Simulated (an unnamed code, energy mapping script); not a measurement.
# GdTe in the rock-salt structure: energy mapping under PBE+U (6 eV), part 2 of 3

Wanted: the magnetic order of GdTe in the rock-salt structure, its couplings and an estimate of its ordering temperature, by PBE+U (6 eV).

PBE with U = 6 eV on Gd f, ortho-atomic projectors; plane waves, U on orthogonalised atomic orbitals unless named otherwise, collinear spin, no spin–orbit coupling.

So far. Step 4 (Parallel start in cell A (4 atoms)): The run ends ferromagnetic.

### Step 5. Order 2: compensated +−, cell A of 4 atoms

This order reverses 8 of the 12 neighbours at 4.41 Å and 0 of the 6 neighbours at 6.24 Å, counted for an average magnetic atom.

Input file input.yaml:

```yaml
crystal:
  lattice:
    - [0.0, -3.117913849, -3.117913849]
    - [0.0, 3.117913849, -3.117913849]
    - [6.235827698, 0.0, 0.0]
  atoms:
    - { symbol: Gd, position: [0.5, 0.5, 0.5], spin: 7.0 }
    - { symbol: Gd, position: [0.0, 0.0, 0.0], spin: -7.0 }
    - { symbol: Te, position: [0.5, 0.5, 0.0] }
    - { symbol: Te, position: [0.0, 0.0, 0.5] }
magnetization:
  spin_polarized: true
kpoints:
  mp_grid: { grid: [8, 8, 6] }
hamiltonian:
  xc: pbe
  hubbard:
    sites:
      - { species: Gd, l: f, u_eff: 6.0 }
      - { site: 0, l: f, u_eff: 6.0, starting_ns: [{ spin: up, occupation_matrix: gd1_major }, { spin: down, occupation_matrix: gd1_minor }] }
      - { site: 1, l: f, u_eff: 6.0, starting_ns: [{ spin: up, occupation_matrix: gd1_minor }, { spin: down, occupation_matrix: gd1_major }] }
    projectors: ortho-atomic
    occupation_matrices:
      gd1_major:
        matrix:
          - [0.999, 0.0, 0.0, 0.0, 0.0, 0.0, 0.0]
          - [0.0, 0.999, 0.0, 0.0, 0.0, 0.0, 0.0]
          - [0.0, 0.0, 0.999, 0.0, 0.0, 0.0, 0.0]
          - [0.0, 0.0, 0.0, 0.999, 0.0, 0.0, 0.0]
          - [0.0, 0.0, 0.0, 0.0, 0.999, 0.0, 0.0]
          - [0.0, 0.0, 0.0, 0.0, 0.0, 0.999, 0.0]
          - [0.0, 0.0, 0.0, 0.0, 0.0, 0.0, 0.999]
      gd1_minor:
        matrix:
          - [0.006, 0.0, 0.0, 0.0, 0.0, 0.0, 0.0]
          - [0.0, 0.004, 0.0, 0.0, 0.0, -0.002, 0.0]
          - [0.0, 0.0, 0.004, 0.0, 0.0, 0.0, 0.002]
          - [0.0, 0.0, 0.0, 0.003, 0.0, 0.0, 0.0]
          - [0.0, 0.0, 0.0, 0.0, 0.001, 0.0, 0.0]
          - [0.0, -0.002, 0.0, 0.0, 0.0, 0.005, 0.0]
          - [0.0, 0.0, 0.002, 0.0, 0.0, 0.0, 0.005]
scf:
  occupations: { method: fermi_dirac, width: 0.05 }
output:
  eigenvalues: true
  write_density: true
  write_potential: true
  elf: true
  volumetric_format: npy
```

Command:

```console
$ dft run input.yaml --threads 4 --pin off --max-ram 8192MiB --backend cpu --events-out ev --progress --plain --runs-dir out
```

Numbers of over 12 decimals in the logs are rounded to 6 here.

What it wrote:

```text
[...]
Crystal: 4 atoms, lattice volume = 121.242 Å³
Basis set: ecut = 420 eV, 2405 PW (Γ)
Bands: 50, of which v1, the nominal top of the filled ones, is band 34 counted from 1 (33 counted from 0)
Symmetry: 8 space group operations
k-points: 84 of 384
[...]
Starting moments: Σ|m| = 14 μB on 2 of 4 sites
[...]
the translation (0.5, 0.5, 0.5) carries every atom to within crystal.symmetry.tolerance of an atom of its element with the starting moment reversed, but both spin channels are solved: the dense FFT box has an odd point count along it
SCF iter   1: F=—  HF=-32629.975816 eV  |F-HF|=—  |Δ(HF+E_count)|=         —  Δρ=3.59e-2 (↑3.59e-2 ↓3.59e-2)  dr2=2.68e0  dr2_m=9.92e-1  M=-0.000 μB ∫|m|=14.582 μB  β_m=1.00  ethr=3.10e-3  ⟨swp⟩=6.3  Hψ=31470  notcnv=0  defer=7
[...]
SCF iter  11: F=-32629.332312 eV  HF=-32629.332312 eV  |F-HF|=1.17e-8  |Δ(HF+E_count)|=   3.60e-7  Δρ=3.05e-6 (↑3.05e-6 ↓3.05e-6)  dr2=7.84e-8  dr2_m=1.81e-10  M=-0.000 μB ∫|m|=14.699 μB  ethr=1.47e-10  ⟨swp⟩=9.2  Hψ=30434  notcnv=0
SCF 1 converged in 11 iterations: F = -32629.332312 eV  dr2 = 7.84e-8
[...]
SCF converged after 11 iterations
Magnetization: -0.0000 μB (34.0000 up, 34.0000 down)
Absolute magnetization: 14.7000 μB (∫|ρ↑−ρ↓|, with the PAW one-centre terms)
[...]
Per-site moments (μB) at R_I (Å): [(7.153138, 1.286139), (-7.153142, 1.286139), (0.014044, 1.286139), (-0.014044, 1.286139)]
Free energy (F): -32629.332312 eV
[...]
Internal energy: -32629.306711 eV  (E = F + TS)
E sigma→0 (E₀):  -32629.319511 eV
Entropy (-TS):   -0.025601 eV (-6.400 meV/atom)
Fermi energy:    12.986607 eV
[...]
--- Specified on-site occupations, and those of the state reported ---
  electrons in the specified blocks: 14.0420 specified, 14.0490 found
[...]
--- Band table (eV; the first three rows and the last of 168) ---
  k-point 0 ↑: bands = [... 30 lower, 10.8104, 10.8104, 10.8104, 11.1291, 12.7412, 12.7412, 12.8603, 13.2613, ... 12 higher]
  k-point 1 ↑: bands = [... 30 lower, 10.0227, 10.6211, 10.6211, 11.1979, 12.7073, 13.0880, 13.0880, 13.2967, ... 12 higher]
  k-point 2 ↑: bands = [... 30 lower, 9.9140, 10.3003, 10.3003, 11.3820, 12.3713, 13.3793, 13.8040, 13.8040, ... 12 higher]
  k-point 83 ↓: bands = [... 30 lower, 8.6535, 8.7195, 8.7195, 13.4323, 13.4323, 14.1388, 14.1869, 14.1869, ... 12 higher]
Occupation matrices written to <dir>
```

Run time: 18 s. Hardware: 4 threads of Arm Neoverse V2, shared host; peak memory 1.1 GiB.

Spin moment in the sphere by atom:

| atom | spin moment in the sphere (μB) |
| --- | --- |
| Gd1 | 7.15 |
| Gd2 | -7.15 |
| Te3 | 0.01 |
| Te4 | -0.01 |

The run ends antiferromagnetic, 7.58 meV a magnetic atom above the parallel order of its cell (energies taken at zero occupation width, not the printed F).

Spin density in the ac plane of the conventional cell at fractional y = 0.000, with atoms of Gd and Te within 0.2 Å of it.

Values in e/Å³, 9 rows by 16 columns, each cell a mean:
```
-6 -2  0  0  0  0  0  0  0  0  0  0  0  0 -1 -4
 0  0  0  0  0  0  0  0  0  0  0  0  0  0  0  0
 0  0  0  0  0  0  0  0  0  0  0  0  0  0  0  0
 0  0  0  0  0  0  0  2  3  1  0  0  0  0  0  0
 0  0  0  0  0  0  1  8 11  4  0  0  0  0  0  0
 0  0  0  0  0  0  0  1  1  0  0  0  0  0  0  0
 0  0  0  0  0  0  0  0  0  0  0  0  0  0  0  0
 0  0  0  0  0  0  0  0  0  0  0  0  0  0  0  0
-9 -3  0  0  0  0  0  0  0  0  0  0  0  0 -1 -7
```
Columns run along a (6.2 Å), rows up along c (6.2 Å), edges of the conventional cell, whose origin can differ from the input's. Atoms in or near the plane, at fractional coordinates: Gd at (0.50, 0.50), Gd at (0.00, 0.00), Te at (0.00, 0.50), Te at (0.50, 0.00).

ELF in the ac plane of the conventional cell at fractional y = 0.000, with atoms of Gd and Te within 0.2 Å of it. It is the smooth field of the valence electrons, not physical close to the nuclei.

Ten even steps from '0' (0.02) to '9' (0.80), each cell a mean:
```
79724752004762598
99513775346761379
54113687677751135
21112466666531112
66532112221113566
77862114542115777
35773159997216764
02673289789426740
01573389479526630
13673279999426752
56773137885115875
77752112321114677
44322233333222334
22112577777631112
86313776567851158
99624763125761499
49824751003762597
```
Columns run along a (6.2 Å), rows up along c (6.2 Å), edges of the conventional cell, whose origin can differ from the input's. Atoms in or near the plane, at fractional coordinates: Gd at (0.50, 0.50), Gd at (0.00, 0.00), Te at (0.00, 0.50), Te at (0.50, 0.00).

### Step 6. Run 3 (parallel; cell B, 4 atoms)

The parallel order again, as the reference for this cell.

This run holds the same structure in another cell (c 6.236 → 7.637 Å, α 90.0 → 73.2°, β 90.0 → 73.2°, γ 90.0 → 60.0°).

Edit input.yaml of step 5 so:

```diff
@@ -3,9 +3,9 @@
     - [0.0, -3.117913849, -3.117913849]
-    - [0.0, 3.117913849, -3.117913849]
-    - [6.235827698, 0.0, 0.0]
+    - [-3.117913849, 0.0, -3.117913849]
+    - [3.117913849, 3.117913849, -6.235827698]
   atoms:
     - { symbol: Gd, position: [0.5, 0.5, 0.5], spin: 7.0 }
-    - { symbol: Gd, position: [0.0, 0.0, 0.0], spin: -7.0 }
-    - { symbol: Te, position: [0.5, 0.5, 0.0] }
-    - { symbol: Te, position: [0.0, 0.0, 0.5] }
+    - { symbol: Gd, position: [0.0, 0.0, 0.0], spin: 7.0 }
+    - { symbol: Te, position: [0.75, 0.75, 0.75] }
+    - { symbol: Te, position: [0.25, 0.25, 0.25] }
 magnetization:
@@ -13,3 +13,3 @@
 kpoints:
-  mp_grid: { grid: [8, 8, 6] }
+  mp_grid: { grid: [10, 10, 10] }
 hamiltonian:
@@ -20,3 +20,3 @@
       - { site: 0, l: f, u_eff: 6.0, starting_ns: [{ spin: up, occupation_matrix: gd1_major }, { spin: down, occupation_matrix: gd1_minor }] }
-      - { site: 1, l: f, u_eff: 6.0, starting_ns: [{ spin: up, occupation_matrix: gd1_minor }, { spin: down, occupation_matrix: gd1_major }] }
+      - { site: 1, l: f, u_eff: 6.0, starting_ns: [{ spin: up, occupation_matrix: gd1_major }, { spin: down, occupation_matrix: gd1_minor }] }
     projectors: ortho-atomic
@@ -45,5 +45 @@
   eigenvalues: true
-  write_density: true
-  write_potential: true
-  elf: true
-  volumetric_format: npy
```

What it wrote:

```text
[...]
Crystal: 4 atoms, lattice volume = 121.242 Å³
Basis set: ecut = 420 eV, 2413 PW (Γ)
Bands: 50, of which v1, the nominal top of the filled ones, is band 34 counted from 1 (33 counted from 0)
Symmetry: 8 space group operations
k-points: 282 of 1000
[...]
Starting moments: Σ|m| = 14 μB on 2 of 4 sites
[...]
k-point 1 ↑: bands = [... 30 lower, 3.5545, 3.5553, 3.5568, 3.6035, 6.8611, 8.8280, 8.8280, 10.6682, ... 12 higher]
  k-point 2 ↑: bands = [... 30 lower, 3.5526, 3.5555, 3.5567, 3.5855, 7.0760, 8.9176, 8.9176, 10.1500, ... 12 higher]
  k-point 281 ↓: bands = [... 30 lower, 14.7646, 14.7646, 14.7773, 14.7773, 14.7816, 14.7816, 14.8635, 14.8635, ... 12 higher]
Occupation matrices written to <dir>
[key lines of the parts left out:]
SCF converged after 11 iterations
Magnetization: 14.6413 μB (41.3207 up, 26.6793 down)
Free energy (F): -32629.341042 eV
Fermi energy:    13.012094 eV
```

Run time: 59 s. Hardware: 4 threads; peak memory 2.6 GiB.

The run ends ferromagnetic. For each magnetic atom its energy differs from the parallel run of the first cell by 1.78 meV, an error that one common reference would have brought in.

### Step 7. Run 4 (compensated +−; cell B, 4 atoms)

This order reverses 6 of the 12 neighbours at 4.41 Å and 6 of the 6 neighbours at 6.24 Å, counted for an average magnetic atom.

Edit input.yaml of step 6 so:

```diff
@@ -7,3 +7,3 @@
     - { symbol: Gd, position: [0.5, 0.5, 0.5], spin: 7.0 }
-    - { symbol: Gd, position: [0.0, 0.0, 0.0], spin: 7.0 }
+    - { symbol: Gd, position: [0.0, 0.0, 0.0], spin: -7.0 }
     - { symbol: Te, position: [0.75, 0.75, 0.75] }
@@ -20,3 +20,3 @@
       - { site: 0, l: f, u_eff: 6.0, starting_ns: [{ spin: up, occupation_matrix: gd1_major }, { spin: down, occupation_matrix: gd1_minor }] }
-      - { site: 1, l: f, u_eff: 6.0, starting_ns: [{ spin: up, occupation_matrix: gd1_major }, { spin: down, occupation_matrix: gd1_minor }] }
+      - { site: 1, l: f, u_eff: 6.0, starting_ns: [{ spin: up, occupation_matrix: gd1_minor }, { spin: down, occupation_matrix: gd1_major }] }
     projectors: ortho-atomic
```

What it wrote:

```text
[...]
Crystal: 4 atoms, lattice volume = 121.242 Å³
Basis set: ecut = 420 eV, 2413 PW (Γ)
Bands: 50, of which v1, the nominal top of the filled ones, is band 34 counted from 1 (33 counted from 0)
Symmetry: 4 space group operations
k-points: 282 of 1000
[...]
Starting moments: Σ|m| = 14 μB on 2 of 4 sites
[...]
k-point 1 ↑: bands = [... 30 lower, 10.5998, 10.7119, 10.7119, 12.7627, 12.7627, 12.7772, 13.5120, 13.5120, ... 12 higher]
  k-point 2 ↑: bands = [... 30 lower, 10.1316, 10.4728, 10.4728, 12.8383, 12.8592, 12.8592, 13.8319, 13.8319, ... 12 higher]
  k-point 281 ↓: bands = [... 30 lower, 8.8252, 9.2463, 9.3857, 12.3583, 13.0794, 14.6224, 14.6245, 14.7347, ... 12 higher]
Occupation matrices written to <dir>
[key lines of the parts left out:]
SCF converged after 11 iterations
Magnetization: 0.0000 μB (34.0000 up, 34.0000 down)
Free energy (F): -32629.394622 eV
Fermi energy:    12.975403 eV
```

It took 30 s on 4 threads; peak memory 2.5 GiB.

The run ends antiferromagnetic, 27.13 meV a magnetic atom below the parallel order of its cell (energies taken at zero occupation width, not the printed F).

### Step 8. Run 5 (parallel; cell C, 6 atoms)

The parallel order again, as the reference for this cell.

Edit input.yaml of step 7 so:

```diff
@@ -2,10 +2,12 @@
   lattice:
-    - [0.0, -3.117913849, -3.117913849]
+    - [0.0, 3.117913849, 3.117913849]
     - [-3.117913849, 0.0, -3.117913849]
-    - [3.117913849, 3.117913849, -6.235827698]
+    - [-6.235827698, -6.235827698, 6.235827698]
   atoms:
-    - { symbol: Gd, position: [0.5, 0.5, 0.5], spin: 7.0 }
-    - { symbol: Gd, position: [0.0, 0.0, 0.0], spin: -7.0 }
-    - { symbol: Te, position: [0.75, 0.75, 0.75] }
-    - { symbol: Te, position: [0.25, 0.25, 0.25] }
+    - { symbol: Gd, position: [0.0, 0.0, 0.0], spin: 7.0 }
+    - { symbol: Gd, position: [0.333333333, 0.666666667, 0.666666667], spin: 7.0 }
+    - { symbol: Gd, position: [0.666666667, 0.333333333, 0.333333333], spin: 7.0 }
+    - { symbol: Te, position: [0.666666667, 0.333333333, 0.833333333] }
+    - { symbol: Te, position: [0.0, 0.0, 0.5] }
+    - { symbol: Te, position: [0.333333333, 0.666666667, 0.166666667] }
 magnetization:
@@ -13,3 +15,3 @@
 kpoints:
-  mp_grid: { grid: [10, 10, 10] }
+  mp_grid: { grid: [10, 10, 4] }
 hamiltonian:
@@ -20,3 +22,4 @@
       - { site: 0, l: f, u_eff: 6.0, starting_ns: [{ spin: up, occupation_matrix: gd1_major }, { spin: down, occupation_matrix: gd1_minor }] }
-      - { site: 1, l: f, u_eff: 6.0, starting_ns: [{ spin: up, occupation_matrix: gd1_minor }, { spin: down, occupation_matrix: gd1_major }] }
+      - { site: 1, l: f, u_eff: 6.0, starting_ns: [{ spin: up, occupation_matrix: gd1_major }, { spin: down, occupation_matrix: gd1_minor }] }
+      - { site: 2, l: f, u_eff: 6.0, starting_ns: [{ spin: up, occupation_matrix: gd1_major }, { spin: down, occupation_matrix: gd1_minor }] }
     projectors: ortho-atomic
```

What it wrote:

```text
[...]
Crystal: 6 atoms, lattice volume = 181.863 Å³
Basis set: ecut = 420 eV, 3595 PW (Γ)
Bands: 74, of which v1, the nominal top of the filled ones, is band 51 counted from 1 (50 counted from 0)
Symmetry: 12 space group operations
k-points: 117 of 400
[...]
Starting moments: Σ|m| = 21 μB on 3 of 6 sites
[...]
k-point 0 ↑: bands = [... 47 lower, 3.5564, 3.5564, 3.5565, 3.5565, 7.5489, 7.5489, 9.1272, 9.1272, ... 19 higher]
  k-point 1 ↑: bands = [... 47 lower, 3.5554, 3.5560, 3.5567, 3.5925, 6.9900, 8.3655, 8.8813, 8.8813, ... 19 higher]
  k-point 2 ↑: bands = [... 47 lower, 3.5556, 3.5556, 3.5568, 3.6105, 6.7872, 8.7980, 8.7980, 9.3415, ... 19 higher]
  k-point 116 ↓: bands = [... 47 lower, 14.7640, 14.7812, 14.7812, 14.7874, 14.7874, 14.7995, 14.7997, 14.8583, ... 19 higher]
Occupation matrices written to <dir>
[key lines of the parts left out:]
SCF converged after 12 iterations
Magnetization: 21.9642 μB (61.9821 up, 40.0179 down)
Free energy (F): -48944.014026 eV
Fermi energy:    13.016676 eV
```

Run time: 51 s. Hardware: 4 threads; peak memory 2.5 GiB; 3.3 min of CPU time.

The run ends ferromagnetic. For each magnetic atom its energy differs from the parallel run of the first cell by 0.69 meV, an error that one common reference would have brought in.

### Step 9. Uncompensated ++− start in cell C (6 atoms)

This order reverses 4 of the 12 neighbours at 4.41 Å and 4 of the 6 neighbours at 6.24 Å, counted for an average magnetic atom.

Edit input.yaml of step 8 so:

```diff
@@ -8,3 +8,3 @@
     - { symbol: Gd, position: [0.333333333, 0.666666667, 0.666666667], spin: 7.0 }
-    - { symbol: Gd, position: [0.666666667, 0.333333333, 0.333333333], spin: 7.0 }
+    - { symbol: Gd, position: [0.666666667, 0.333333333, 0.333333333], spin: -7.0 }
     - { symbol: Te, position: [0.666666667, 0.333333333, 0.833333333] }
@@ -23,3 +23,3 @@
       - { site: 1, l: f, u_eff: 6.0, starting_ns: [{ spin: up, occupation_matrix: gd1_major }, { spin: down, occupation_matrix: gd1_minor }] }
-      - { site: 2, l: f, u_eff: 6.0, starting_ns: [{ spin: up, occupation_matrix: gd1_major }, { spin: down, occupation_matrix: gd1_minor }] }
+      - { site: 2, l: f, u_eff: 6.0, starting_ns: [{ spin: up, occupation_matrix: gd1_minor }, { spin: down, occupation_matrix: gd1_major }] }
     projectors: ortho-atomic
```

What it wrote:

```text
[...]
Crystal: 6 atoms, lattice volume = 181.863 Å³
Basis set: ecut = 420 eV, 3595 PW (Γ)
Bands: 74, of which v1, the nominal top of the filled ones, is band 51 counted from 1 (50 counted from 0)
Symmetry: 4 space group operations
k-points: 117 of 400
[...]
Starting moments: Σ|m| = 21 μB on 3 of 6 sites
[...]
k-point 1 ↑: bands = [... 47 lower, 8.9290, 9.5658, 9.5658, 10.3194, 10.5768, 10.5768, 12.6752, 12.6850, ... 19 higher]
  k-point 2 ↑: bands = [... 47 lower, 9.2803, 9.4352, 9.9791, 9.9791, 10.1390, 10.1390, 12.7072, 12.7987, ... 19 higher]
  k-point 116 ↓: bands = [... 47 lower, 12.3268, 14.3990, 14.5685, 14.6669, 14.6815, 14.7527, 14.7615, 14.7743, ... 19 higher]
Occupation matrices written to <dir>
[key lines of the parts left out:]
SCF converged after 13 iterations
Magnetization: 7.3585 μB (54.6792 up, 47.3208 down)
Free energy (F): -48944.044678 eV
Fermi energy:    13.008437 eV
```

The job ended after 62 s (4 threads; peak memory 2.6 GiB; 4.1 min of CPU time).

The run ends ferrimagnetic, 10.04 meV a magnetic atom below the parallel order of its cell (energies taken at zero occupation width, not the printed F).

[end of part 2 of 3]

[Logs and program files are shortened in this print: banners, set-up blocks, solver, clock and traceback lines can be left out without a mark of their own.]

[Logs are printed without paths, hosts, clocks, repeated set-up lines and the standing remarks that a program may print on its own settings, such as how far it seeks lower states.]

[Hosts, paths, dates, database ids (printed as entryN), source tags and the programs' standing remarks are cut or masked in the printed files.]

[Where a cell is said to come from a database of computed structures, the database is the Materials Project.]
